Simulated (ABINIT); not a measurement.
```cif
data_balicl3
_symmetry_space_group_name_H-M 'Pm-3m'
_symmetry_Int_Tables_number 221
_cell_length_a 4.7176
_cell_length_b 4.7176
_cell_length_c 4.7176
_cell_angle_alpha 90.000
_cell_angle_beta 90.000
_cell_angle_gamma 90.000
_cell_volume 104.99
loop_
_atom_site_label
_atom_site_type_symbol
_atom_site_symmetry_multiplicity
_atom_site_Wyckoff_symbol
_atom_site_fract_x
_atom_site_fract_y
_atom_site_fract_z
_atom_site_occupancy
Ba1 Ba 1 a 0.00000 0.00000 0.00000 1
Li1 Li 1 b 0.50000 0.50000 0.50000 1
Cl1 Cl 3 c 0.00000 0.50000 0.50000 1
_calc_subject 'BaLiCl3 (Pm-3m): phonons by linear response'
_calc_method 'DFT LDA, scalar-relativistic, plane waves, PseudoDojo norm-conserving pseudopotentials'
_calc_program 'ABINIT 10.8.3'
_calc_settings_of_one_run 'cutoff 33 Ha, 4×4×4 k-mesh, nonlocal form spherical harmonics, fixed occupations, tolvrs 1.00e-10, 2×2×2 q-mesh'
_calc_notes 'The structure was built from a prototype and need not be the compound’s stable phase. The program’s warnings: ASR/=0 not allowed with q/=0 => ASR reset to 0 locally 
. The most unstable solved mode lies at q = (0.5, 0.5, 0.5), on the zone boundary, so the distortion that it points to doubles the cell. These are harmonic frequencies at zero temperature: anharmonic shifts and linewidths and thermal expansion are left out. Spin-orbit coupling is left out, which can matter for the heavy elements here.'
_calc_space_group_after_relaxation 'Pm-3m'
_calc_volume_per_atom '21.0 Å³'
_calc_highest_optical_zone_centre_mode_no_lo_to_term '358.5 cm⁻¹'
_calc_lowest_optical_zone_centre_mode '60.5 cm⁻¹'
_calc_highest_mode_moved_by_the_lo_to_term '397.6 cm⁻¹'
_calc_mean_high_frequency_dielectric_constant '3.69'
_calc_largest_born_charge_in_size_third_of_the_trace '2.91 e'
_calc_mean_static_dielectric_constant '23.6'
_calc_q_mesh '2×2×2'
_calc_lowest_mode_on_the_q_mesh_acoustic_ones_at_the_zone_centre_apart '-74.0 cm⁻¹'
_calc_imaginary_modes_on_the_q_mesh 'yes'
```

Measured cost of this study's runs, whether or not they are used above (ABINIT, LDA, BaLiCl3, 5 atoms, k-mesh 4×4×4), on shared hosts:

| run | cutoff | q-mesh | hardware | runs | wall time |
| --- | --- | --- | --- | --- | --- |
| single point | 33 Ha | – | 4 MPI ranks of Arm Neoverse V1 | 2 | 13 to 15 s each |
| relax cell and atoms | 33 Ha | – | 4 MPI ranks of Arm Neoverse V1 | 2 | 28 to 90 s each |
| relax cell and atoms | 41 Ha | – | 4 MPI ranks of Arm Neoverse V1 | 1 | 60 s |
| non-self-consistent bands | 33 Ha | – | 4 MPI ranks of Arm Neoverse V1 | 1 | 11 s |
| zone-centre linear response | 33 Ha | – | 4 MPI ranks of Arm Neoverse V1 | 1 | 3.3 min |
| zone-centre analysis | 33 Ha | – | 1 thread of Arm Neoverse V1 | 2 | 0.51 to 0.57 s each |
| phonons by linear response | 33 Ha | 2×2×2 | 4 MPI ranks of Arm Neoverse V1 | 1 | 14 min |
| phonon dispersion | 33 Ha | 2×2×2 | 1 thread of Arm Neoverse V1 | 1 | 0.8 s |
| phonon density of states | 33 Ha | 2×2×2 | 1 thread of Arm Neoverse V1 | 1 | 2.2 s |

Each time is that of one step. Some steps read the files of earlier runs, which need not all be listed here.

[Host names and launcher messages were left out of these logs when they were recorded.]

[Logs are printed without paths, hosts, clocks, repeated set-up lines and the standing remarks that a program may print on its own settings, such as how far it seeks lower states.]

[Hosts, paths, dates, database ids (printed as entryN), source tags and the programs' standing remarks are cut or masked in the printed files.]
